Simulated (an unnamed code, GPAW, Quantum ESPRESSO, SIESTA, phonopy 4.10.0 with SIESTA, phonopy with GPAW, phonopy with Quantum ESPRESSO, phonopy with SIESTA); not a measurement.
# CuSi3 (Fm-3m): frozen phonons in the unit cell, part 2 of 2

Is this structure of CuSi3 (Fm-3m) stable at the zone centre, and do the programs agree?

Quantum ESPRESSO 7.5; DFT LDA, scalar-relativistic, plane waves, JTH PAW pseudopotentials (first level; the others are named where they enter).

So far, highest optical zone-centre mode (no LO-TO term) (cm⁻¹): step 5 (force constants by phonopy, Quantum ESPRESSO LDA (own cell)) 208; step 8 (from forces to phonons, GPAW LDA (own cell)) 208.

The structure was built from a prototype and need not be the compound's stable phase.

In doubt: a PseudoDojo file used here is known to give poor structures and forces (steps 11, 12), which bears on pressures, cells, forces and phonons.

## (11) Forces on displaced atoms, SIESTA PBEsol TZP (own cell)

forces.py reads:

```python
import os
import numpy as np
from ase.io import read, write
from ase.units import Rydberg
from ase.calculators.siesta import Siesta
from ase.calculators.siesta.parameters import Species
from glob import glob

def calculator(label):
    return Siesta(label='siesta', directory=label, command='mpirun -n 4 siesta < PREFIX.fdf > PREFIX.out', xc='PBEsol', basis_set='TZP',
                  energy_shift=0.005 * Rydberg, mesh_cutoff=800 * Rydberg, spin='non-polarized', pseudo_path=os.path.abspath('pseudo'), symlink_pseudos=True,
                  species=[Species(symbol=e, basis_set='TZP', pseudopotential=e + '.psml') for e in ['Cu', 'Si']],
                  fdf_arguments={'kgrid.MonkhorstPack': ['12 0 0 0.0', '0 12 0 0.0', '0 0 12 0.0'], 'SCF.DM.Tolerance': 1e-6, 'MaxSCFIterations': 200, 'SCF.MustConverge': True,
                                 'ElectronicTemperature': '0.1 eV', 'SCF.Mixer.Weight': 0.2, 'SCF.Mixer.History': 8, 'Diag.ParallelOverK': True,
                                 'Grid.CellSampling': ['0.5 0.5 0.0', '0.5 0.0 0.5', '0.0 0.5 0.5']})

forces = []
for name in sorted(glob('POSCAR-*')):
    atoms = read(name, format='vasp')
    atoms.calc = calculator(name.replace('POSCAR', 'disp'))
    forces.append(atoms.get_forces())
    print(name, 'energy', round(atoms.get_potential_energy(), 6), 'eV  largest force', round(float(abs(forces[-1]).max()), 5), 'eV/A', flush=True)
np.save('forces.npy', np.array(forces))
```

POSCAR reads:

```
Cu Si
 1.0000000000000000
    -3.0168980999999988    0.0000000000000000    3.0168980999999988
     0.0000000000000000    3.0168980999999970    3.0168980999999984
    -3.0168980999999992    3.0168980999999979    0.0000000000000000
 Cu  Si 
   1   3
Direct
 -0.0000000000000000  0.0000000000000000  0.0000000000000000
  0.5000000000000000  0.5000000000000001  0.4999999999999999
  0.7500000000000000  0.7500000000000001  0.7499999999999999
  0.2500000000000000  0.2500000000000001  0.2500000000000000
```

displace.py reads:

```python
import phonopy
from phonopy.interface.calculator import read_crystal_structure, write_supercells_with_displacements

cell, info = read_crystal_structure('POSCAR', interface_mode='vasp')
ph = phonopy.Phonopy(cell, supercell_matrix=[1, 1, 1], primitive_matrix='P')
ph.generate_displacements(distance=0.01)
write_supercells_with_displacements('vasp', ph.supercell, ph.supercells_with_displacements)
ph.save('phonopy_disp.yaml')
print(len(ph.supercells_with_displacements), 'displaced supercells of', len(ph.supercell), 'atoms')
```

The run is started by

```console
> python displace.py
> python forces.py
```

Numbers from this step:

```yaml
net_force_left_over_by_displaced_cell: 2.10e-4, 4.00e-5, 2.40e-4 eV/Å
```

The largest force components lie between 0.017 and 0.023 eV/Å.

## (12) From forces to phonons, SIESTA PBEsol TZP (own cell)

phonons.py reads:

```python
import numpy as np
import phonopy

ph = phonopy.load('phonopy_disp.yaml', produce_fc=False, is_nac=False)
f = np.load('forces.npy')
ph.forces = f - f.mean(axis=1, keepdims=True)
ph.produce_force_constants()
ph.symmetrize_force_constants()
ph.run_qpoints([[0, 0, 0]])
print('THz', np.round(ph.qpoints.frequencies[0], 3))
ph.set_irreps([0, 0, 0], degeneracy_tolerance=0.05)
ph.show_irreps()
```

The run is started by

```console
> python phonons.py
```

Worked out from the results:

| Quantity | Value |
| --- | --- |
| highest optical zone-centre mode (no LO-TO term) | 214.8 cm⁻¹ |
| lowest optical zone-centre mode | 135.5 cm⁻¹ |

No LO-TO term; unit eigenvectors of the mass-weighted matrix. The modes at Γ (shares of kinetic energy by element, %):

```
mode  frequency (cm⁻¹)  symmetry  Cu %  Si %
   1               0.0       T1u    43    57
   2               0.0       T1u    43    57
   3               0.0       T1u    43    57
   4             135.5       T1u    57    43
   5             135.5       T1u    57    43
   6             135.5       T1u    57    43
   7             167.5       T2g     0   100
   8             167.5       T2g     0   100
   9             167.5       T2g     0   100
  10             214.8       T1u     0   100
  11             214.8       T1u     0   100
  12             214.8       T1u     0   100
```

The highest optical mode goes from 208 cm⁻¹ in the first level to 215 cm⁻¹, in a cell 2.3 % larger.

## (13) The two compared: Quantum ESPRESSO LDA JTH PAW 50 (own cell) and SIESTA PBEsol TZP (own cell)

Worked out from the results:

- root-mean-square difference: 5.7 cm⁻¹
- largest difference: 6.52 cm⁻¹

Optical modes, paired by symmetry label. Frequencies side by side, by row:

```
q (reciprocal lattice)  mode  Quantum ESPRESSO LDA JTH PAW 50 (own cell) (cm⁻¹)  SIESTA PBEsol TZP (own cell) (cm⁻¹)
                 0 0 0     4                                              128.9                                135.5
                 0 0 0     5                                              128.9                                135.5
                 0 0 0     6                                              128.9                                135.5
                 0 0 0     7                                              163.7                                167.5
                 0 0 0     8                                              163.7                                167.5
                 0 0 0     9                                              163.7                                167.5
                 0 0 0    10                                              208.4                                214.8
                 0 0 0    11                                              208.4                                214.8
                 0 0 0    12                                              208.4                                214.8
```

The largest difference on the solved modes is 6.5 cm⁻¹, 3.1 % of the first level's highest frequency, on a mode that goes from 129 to 135 cm⁻¹.

## (14) Displaced cells, GPAW LDA szp(dzp)

Atomic orbitals (szp(dzp)) on a grid make a smaller and less complete basis than plane waves.

This step: DFT LDA, scalar-relativistic, numerical atomic orbitals (szp(dzp)), GPAW PAW setups (GPAW 26.7.0).

forces.py reads:

```python
import os
import numpy as np
from ase.io import read, write
from gpaw import GPAW, FermiDirac
from glob import glob
from ase.parallel import parprint, world

def calculator(label):
    return GPAW(mode='lcao', basis='szp(dzp)', h=0.14, xc='LDA', kpts={'size': (12, 12, 12), 'gamma': True},
                occupations=FermiDirac(0.1), convergence={'density': 1e-7}, maxiter=200, txt=label + '.txt')

forces = []
for name in sorted(glob('POSCAR-*')):
    atoms = read(name, format='vasp')
    atoms.calc = calculator(name.replace('POSCAR', 'disp'))
    forces.append(atoms.get_forces())
    parprint(name, 'energy', round(atoms.get_potential_energy(), 6), 'eV  largest force', round(float(abs(forces[-1]).max()), 5), 'eV/A', flush=True)
if world.rank == 0:
    np.save('forces.npy', np.array(forces))
```

POSCAR reads:

```
Cu Si
 1.0000000000000000
    -2.9941501999999995    0.0000000000000000    2.9941502000000000
     0.0000000000000000    2.9941502000000018    2.9941502000000009
    -2.9941501999999995    2.9941502000000009    0.0000000000000000
 Cu  Si 
   1   3
Direct
  0.0000000000000000  0.0000000000000000 -0.0000000000000000
  0.5000000000000000  0.5000000000000000  0.5000000000000000
  0.7500000000000003  0.7499999999999998  0.7500000000000000
  0.2500000000000000  0.2500000000000000  0.2500000000000000
```

displace.py is that of step 11.

The run is started by

```console
> python displace.py
> mpirun -n 4 gpaw python forces.py
```

The run was cut off at its time limit.

The time allotted to this level ran out, so this level gives no phonons.

## (15) All levels side by side

Results are set side by side.

Optical modes at the zone centre, no LO-TO term. Levels:

```
                                     level  volume (Å³/atom)  highest (cm⁻¹)  median (cm⁻¹)  lowest optical (cm⁻¹)  imaginary modes
Quantum ESPRESSO LDA JTH PAW 50 (own cell)             13.42           208.4          163.7                  128.9                0
                   GPAW LDA 500 (own cell)             13.48           208.2          164.5                  130.5                0
              SIESTA PBEsol TZP (own cell)             13.73           214.8          167.5                  135.5                0
```

The highest mode spans 208.2 to 214.8 cm⁻¹ over the rows.

## (16) Summary of results

* space group after relaxation: Fm-3m
* highest and lowest optical mode, Quantum ESPRESSO LDA JTH PAW 50 (own cell): 208 and 129 cm⁻¹
* highest and lowest optical mode, GPAW LDA 500 (own cell): 208 and 130 cm⁻¹
* highest and lowest optical mode, SIESTA PBEsol TZP (own cell): 215 and 136 cm⁻¹
* highest optical zone-centre mode (no LO-TO term) (first level): 208.4 cm⁻¹

What this shows: With Quantum ESPRESSO LDA the optical modes of CuSi3 at the zone centre run from 129 to 208 cm⁻¹, so it is stable at Γ. Each in its own relaxed cell, GPAW LDA 500 misses Quantum ESPRESSO LDA JTH PAW 50 by 0.49 %, and SIESTA PBEsol TZP, the farthest, misses it by 2.7 % of its highest frequency (root mean square). GPAW LDA 500 (own cell) and SIESTA PBEsol TZP (own cell) stand 2.4 % apart by the same measure. Where modes are paired by rank, a crossing of modes can hide larger changes than these shares show. No phonons were obtained from GPAW LDA szp(dzp). No row of the table has an imaginary mode at the zone centre; other wavevectors were not solved. These are harmonic frequencies at zero temperature: anharmonic shifts and linewidths and thermal expansion are left out. In a metal the frequencies hang on the k mesh and the smearing, most of all near Kohn anomalies. The runs are without spin polarisation, although the cell has an odd electron count or an open d or f shell, so a magnetic state was not tested. The unnamed code's run uses PAW files made for PBE under another functional. The structure is a hypothetical one, built on a prototype. The electrons are smeared by 0.1 eV in the forces, which acts like an electron temperature; in a metal or semimetal, modes can move by several per cent with it and with the k mesh.

[Host names and launcher messages were left out of these logs when they were recorded.]

[Logs are printed without paths, hosts, clocks, repeated set-up lines and the standing remarks that a program may print on its own settings, such as how far it seeks lower states.]

[Hosts, paths, dates, database ids (printed as entryN), source tags and the programs' standing remarks are cut or masked in the printed files.]
